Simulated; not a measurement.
# KCl(001) slab, 2 layers: phonon inputs changed, part 2 of 2

Aim: a phonon run on KCl(001) slab, 2 layers at the usual settings, then tests of other inputs against it.

DFT PBE, scalar-relativistic, plane waves, PAW; PAW set soft_1.

So far, highest frequency on the path or at a solved wavevector (cm⁻¹): step 3 (the dispersion) 188.

**4. Test: a key typed from memory**

The change under test: a key typed from memory. Against the base run the input also has no typed dielectric and Born tensors, no q mesh and a cap on SCF iterations.

This step: DFT PBE, scalar-relativistic, plane waves, PAW.

input.yaml reads:

```yaml
crystal:
  lattice:
    - [3.1288768475, 3.1288768475, 0.0]
    - [-3.1288768475, 3.1288768475, 0.0]
    - [0.0, 0.0, 30.09002742]
  atoms:
    - { symbol: Cl, position: [0.5, 0.5, 0.2146279189] }
    - { symbol: Cl, position: [0.0, 0.0, 0.3219285878] }
    - { symbol: K, position: [0.0, 0.0, 0.2166299311] }
    - { symbol: K, position: [0.5, 0.5, 0.3199265757] }
  periodic: [true, true, false]
kpoints:
  mp_grid: { grid: [4, 4, 1] }
hamiltonian:
  xc: pbe
  pseudopotentials: { kind: paw, paw: { folder: soft_1 } }
scf:
  occupations: { method: fixed }
  max_iter: 100
output:
  eigenvalues: true
phonons:
  method: dfpt
  eigenvector: [2, 2, 2]
```

Launch:

```console
dft run input.yaml --threads 4 --pin off --max-ram 16384MiB --backend cpu --events-out ev --progress --plain --runs-dir out
```

Numbers of over 12 decimals in the logs are rounded to 6 here.

Log:

```text
Error: YAML parse error: error: line 24 column 3: unknown field `eigenvector`, expected one of method, supercell, amplitude, qpath, qmesh, interpolated_qmesh, qpoints, eigenvectors, temperatures, dr2_threshold, exx_dynamical_matrix_threshold, symmetry_images, mixed_precision, dielectric, raman, dynamical_quadrupoles, non_analytic_term, field_mesh, carrier_screening, isolated, response_accuracy, lo_to_directions, rigi [...]
  --> <input>:24:3
   |
22 | phonons:
23 |   method: dfpt
24 |   eigenvector: [2, 2, 2]
   |   ^ unknown field `eigenvector`, expected one of method, supercell, amplitude, qpath, qmesh, interpolated_qmesh, qpoints, eigenvectors, temperatures, dr2_threshold, exx_dynamical_matrix_threshold, symmetry_images, mixed_precision, dielectric, raman, dynamical_quadrupoles, non_analytic_term, field_mesh, carrier_screening, isolated, response_accuracy, lo_to_directions, rigid_motions, displaced_sites, displacement_patterns, masses, electron_phonon_deformation_potentials, third_order, lattice_thermal_conductivity, electrical_resistivity, superconductivity, electron_phonon_force_constants, electron_occupations, carrier_mobility, self_consistent, thermal_expansion, commensurate_couplings
```

Wall time 0.02 s (4 threads of Arm Neoverse V2, shared host); peak memory 0.022 GiB.

The input was rejected at the start.

The program's message: “Error: YAML parse error: error: line 24 column 3: unknown field `eigenvector`, expected one of method, supercell, amplitude, qpath, qmesh, interpolated_qmesh, qpoints, eigenvectors, temperatures, dr2_ …”

A key was misspelt on purpose.

**5. Test: Gaussian smearing 0.01 eV**

The change under test: Gaussian smearing 0.01 eV. Smearing changes how the states near the Fermi level or the gap screen a displacement. Against the base run the input also has a 2×2×1 q mesh and no typed dielectric and Born tensors.

This step: DFT PBE, scalar-relativistic, plane waves, PAW; PAW set soft_1.

Changes to input.yaml since step 4:

```diff
@@ -17,4 +17,3 @@
 scf:
-  occupations: { method: fixed }
-  max_iter: 100
+  occupations: { method: gaussian, width: 0.01 }
 output:
@@ -23,2 +22,6 @@
   method: dfpt
-  eigenvector: [2, 2, 2]
+  qmesh: [2, 2, 1]
+  temperatures: { t_max: 1000, t_step: 50 }
+  qpath:
+    path: [[0.0, 0.0, 0.0], [0.0, 0.5, 0.0], [0.5, 0.5, 0.0], [0.0, 0.0, 0.0]]
+    npoints: 10
```

Log:

```text
[...]
Crystal: 4 atoms, lattice volume = 589.155 Å³
Basis set: ecut = 420 eV, 11637 PW (Γ), exchange–correlation on 60×60×432 points (8 copies of the dense FFT grid, shifted against one another)
Bands: 20, of which v1, the nominal top of the filled ones, is band 16 counted from 1 (15 counted from 0)
Symmetry: 16 space group operations
k-points: 6 of 16 (irreducible under 8 space group operations)
[...]
SCF iter   1: F=—  HF=-5243.223772 eV  |F-HF|=—  |Δ(HF+E_count)|=         —  Δρ=1.32e-2  dr2=2.95e0  ethr=3.10e-3  ⟨swp⟩=15.0  Hψ=1079  notcnv=0
[...]
SCF iter  10: F=-5242.170298 eV  HF=-5242.170298 eV  |F-HF|=1.46e-11  |Δ(HF+E_count)|=  2.44e-10  Δρ=1.94e-8  dr2=1.54e-12  ethr=1.00e-12  ⟨swp⟩=13.3  Hψ=1028  notcnv=0
SCF 1 converged in 10 iterations: F = -5242.170298 eV  dr2 = 1.54e-12
[...]
SCF converged after 10 iterations
Free energy (F): -5242.170298 eV
[...]
Internal energy: -5242.170298 eV  (E = F + TS)
E sigma→0 (E₀):  -5242.170298 eV
Fermi energy:    -3.757957 eV
[...]
--- Band table (eV; the first three rows and the last of 6) ---
  k-point 0: bands = [... 12 lower, -6.3357, -6.3357, -6.2373, -6.2373, -1.2786 (-1.2787°), -0.7087 (-0.7095°), 0.1747, 0.4748]
  k-point 1: bands = [... 12 lower, -6.5220, -6.4273, -6.3739, -6.3611, -0.6115 (-0.6117°), -0.2521 (-0.2529°), 0.7232, 0.9587]
  k-point 2: bands = [... 12 lower, -6.4977, -6.4977, -6.4607, -6.4607, 0.7427, 0.7427, 1.0097, 1.0097]
  k-point 5: bands = [... 12 lower, -6.5427, -6.5427, -6.4045, -6.4045, 0.7314, 0.7314, 1.8179, 1.8179]
  ° read free of the cell's end (the report's vacuum.weakly_bound_levels)
[...]
ASR residual: 7.804e-5 → 0.000e0 eV/Å²; symmetrization residual: 1.517e-6 eV/Å²
[...]
ASR residual per site (eV/Å²): 1.15e-5 7.80e-5 6.06e-5 4.88e-5
[...]
--- Phonons (arbitrary-q DFPT): 3 irreducible q on the 2×2×1 mesh ---
[...]
interpolated dispersion: 31 rows × 12 modes
[...]
zero-point energy: 0.077929 eV/cell   skipped modes (ω ≤ 0): 7, of them read as no rigid motion or as one in doubt: 4 (1.020e-1 modes/cell left out, lowest -9.87 cm⁻¹)   left out of the sums: 9.78e-3 of the cell's modes: C_V's classical limit lies that fraction below 3 k_B per atom; for a crystal, a wire or a layer, F and S can be off by more, and a phonons.interpolated_qmesh denser along its periods is the remedy for the sampling
```

The job ended after 86 s (4 threads; peak memory 1.4 GiB; 5.3 min of CPU time).

Numbers from this step:

```yaml
sum_rule_residual_before_enforcement: 7.80e-5 eV/Å²
lowest_frequency_on_the_path: -9.547 cm⁻¹
highest_frequency_on_the_path_or_at_a_solved_wavevector: 161.4 cm⁻¹
lowest_mode_on_the_q_mesh_acoustic_modes_at_gamma_apart: 46.02 cm⁻¹
```

Frequencies (cm⁻¹) solved at each irreducible wavevector; negative means imaginary. Frequencies by wavevector, by row:

```csv
q in reciprocal lattice units,star,mode 1,mode 2,mode 3,mode 4,mode 10,mode 11,mode 12
0 0 0,1,0,0,0,46.4,145.2,145.2,161.4
0 -0.5 0,2,56.9,56.9,99.3,99.3,140.3,155.4,155.4
-0.5 -0.5 0,1,46,46,71.6,71.6,149.8,152.5,152.5
```

Without the LO-TO term. Patterns of degenerate modes are one choice out of their space. The modes at Γ (shares of kinetic energy by element, %):

```csv
mode,frequency (cm⁻¹),symmetry,Cl %,K %
1,0.0,acoustic,48,52
2,0.0,acoustic,48,52
3,0.0,acoustic,48,52
4,46.4,Eg,47,53
5,46.4,Eg,47,53
6,102.4,A1g,14,86
7,107.9,A1g,86,14
8,143.5,Eu,52,48
9,143.5,Eu,52,48
10,145.2,Eg,53,47
11,145.2,Eg,53,47
12,161.4,A2u,52,48
```

With Gaussian smearing 0.01 eV the modes at Γ move by less than 0.1 cm⁻¹. The gap is many times the width, so the smearing changes the occupations by next to nothing.

**6. Results**

```yaml
highest_optical_mode_at_the_zone_centre_no_lo_to_term_base: 161 cm⁻¹
lowest_optical_zone_centre_mode_base: 46.4 cm⁻¹
highest_optical_mode_at_the_zone_centre_no_lo_to_term_gaussian_smearing_0p01_ev: 161 cm⁻¹
lowest_optical_zone_centre_mode_gaussian_smearing_0p01_ev: 46.4 cm⁻¹
```

What this shows: With a key typed from memory the run was refused at the start: a misspelt key. With Gaussian smearing 0.01 eV the modes at Γ move by less than 0.1 cm⁻¹. The gap is many times the width, so the smearing changes the occupations by next to nothing. In a sheet or slab the interpolated bending branch near Γ is rough, since the rotational sum rule isn't imposed. Dielectric tensors refer to the cell with its vacuum. The starting cell was built on a prototype and not taken from a measurement. These are harmonic frequencies at zero temperature: anharmonic shifts, linewidths and thermal expansion are left out.

[Logs are printed without paths, hosts, clocks, repeated set-up lines and the standing remarks that a program may print on its own settings, such as how far it seeks lower states.]

[Hosts, paths, dates, database ids (printed as entryN), source tags and the programs' standing remarks are cut or masked in the printed files.]
